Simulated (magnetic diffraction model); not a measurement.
**Solving a magnetic structure from powder neutron data: Er2Rh2C3**

Space group C2/m (no. 12), a = 10.2670 Å, b = 3.3290 Å, c = 5.3990 Å, β = 105.52°.

| site | atom | x | y | z |
| --- | --- | --- | --- | --- |
| 4i | Er | 0.6105 | 0 | 0.8279 |
| 4i | Rh | 0.8448 | 0 | 0.6131 |
| 4i | C | 0.7833 | 1/2 | 0.7341 |
| 2c | C | 0 | 0 | 1/2 |

This is a made-up structure (elements placed in a structure type, unrelaxed), so the numbers test the method and describe no known phase.

Only Er is taken to order (form factors of Er3+); orders and moment sizes are assumed, and not adapted to the symmetry. Radiation: neutrons of λ = 1.594 Å, 8° to 55°; isotropic B of 0.27 Å² (Er), 0.28 Å² (Rh) and 0.43 Å² (C). Simulated constant-wavelength pattern: nuclear and magnetic terms add, the magnetic one as |2.695 fm × Σ f S⊥ exp(2πi Q·r) exp(−B s²)|², summed over all Q at one angle with the factor 1/(sin²θ cos θ). For collinear order S is the moment m, which repeats by lattice and centring translations R with the sign exp(−2πi k·R). Free-ion form factors, Sears's scattering lengths of 1992, no absorption; a label names one of the reflections at its angle. The strongest nuclear line in the range is 100, and lines under 0.2 are left out.

Above the ordering temperature:

| 2θ (°) | index | I |
| --- | --- | --- |
| 17.63 | (0 0 1) | 26.4 |
| 18.55 | (2 0 0) | 12.9 |
| 21.94 | (2 0 -1) | 0.6 |
| 29.26 | (1 1 0) | 0.5 |
| 33.00 | (1 1 -1) | 37.0 |
| 35.60 | (2 0 -2) | 5.2 |
| 35.69 | (1 1 1) | 54.8 |
| 35.69 | (0 0 2) | 13.1 |
| 37.04 | (4 0 -1) | 53.4 |
| 37.60 | (4 0 0) | 3.9 |
| 39.78 | (3 1 0) | 13.3 |
| 40.43 | (3 1 -1) | 100.0 |
| 44.68 | (1 1 -2) | 32.2 |
| 44.75 | (4 0 -2) | 5.0 |
| 44.97 | (2 0 2) | 80.3 |
| 46.17 | (4 0 1) | 6.7 |
| 47.00 | (3 1 1) | 33.3 |
| 48.84 | (1 1 2) | 20.6 |
| 52.78 | (2 0 -3) | 3.3 |
| 54.55 | (5 1 -1) | 23.7 |
| 54.73 | (0 0 3) | 4.9 |

Below it (cell unchanged):

```
2θ (°)      I
  9.24  595.5
 17.58  370.3
 17.63   26.4
 18.55   12.9
 21.94    0.6
 22.05   34.0
 27.97  107.2
 29.26    0.5
 33.00   37.0
 33.03   43.6
 33.55   56.1
 34.34    6.9
 35.60    5.2
 35.62   24.2
 35.69   54.8
 35.69   13.1
 37.04   53.4
 37.19   51.7
 37.60    3.9
 39.23   51.1
 39.39   62.7
 39.78   13.3
 40.43  100.0
 40.53    5.7
 44.68   32.2
 44.75    5.0
 44.97   80.3
 45.69    8.6
 45.77   37.4
 46.01   42.0
 46.17    6.7
 46.88   22.6
 47.00   33.3
 47.34    6.6
 47.51    4.2
 48.84   20.6
```
(The table stops after 36 lines; 10 more lie at higher angle.)

**Question.** Find the propagation vector, then choose among these models:
A. collinear moments along [010], 7 μB on Er; signs + at (0.6105, 0, 0.8279), + at (0.8895, 1/2, 0.1721)
B. collinear moments along [010], 7 μB on Er; signs + at (0.6105, 0, 0.8279), − at (0.8895, 1/2, 0.1721)
C. collinear moments along [001], 7 μB on Er; signs + at (0.6105, 0, 0.8279), + at (0.8895, 1/2, 0.1721)
D. collinear moments along [001], 7 μB on Er; signs + at (0.6105, 0, 0.8279), − at (0.8895, 1/2, 0.1721)

The new lines index as (1 0 0) at 9.24°, (1 0 -1) at 17.58°, (1 0 1) at 22.05° and (3 0 0) at 27.97°, that is as H ± k with k = (1 0 0). The indices are whole but break the lattice centring, so the moments reverse under a centring translation, those with k·t a half-integer.

Magnetic intensity, observed (below minus above) and for each model:

| 2θ (°) | index | observed | A | B | C | D |
| --- | --- | --- | --- | --- | --- | --- |
| 9.24 | (1 0 0) | 595.5 | 595.5 | 859.0 | 595.5 | 859.0 |
| 17.58 | (1 0 -1) | 370.3 | 370.3 | 16.0 | 24.8 | 1.1 |
| 22.05 | (1 0 1) | 34.0 | 34.0 | 204.3 | 13.7 | 82.6 |
| 27.70 | (0 1 0) | <0.2 | <0.2 | <0.2 | <0.2 | 144.1 |
| 28.85 | (3 0 -1) | <0.2 | <0.2 | 131.4 | <0.2 | 85.3 |
| 33.03 | (0 1 1) | 43.6 | 43.6 | 12.4 | 109.7 | 31.1 |
| 33.55 | (2 1 0) | 56.1 | 56.1 | 1.9 | 179.8 | 6.1 |
| 40.53 | (2 1 1) | 5.7 | 5.7 | 56.1 | 8.8 | 87.9 |

Model A matches.

The absence at (0 1 0) is telling: the sublattices cancel there.

The structure used: k = (1 0 0), collinear moments along [010], 7 μB on Er; signs + at (0.6105, 0, 0.8279), + at (0.8895, 1/2, 0.1721).

[Logs are printed without paths, hosts, clocks, repeated set-up lines and the standing remarks that a program may print on its own settings, such as how far it seeks lower states.]
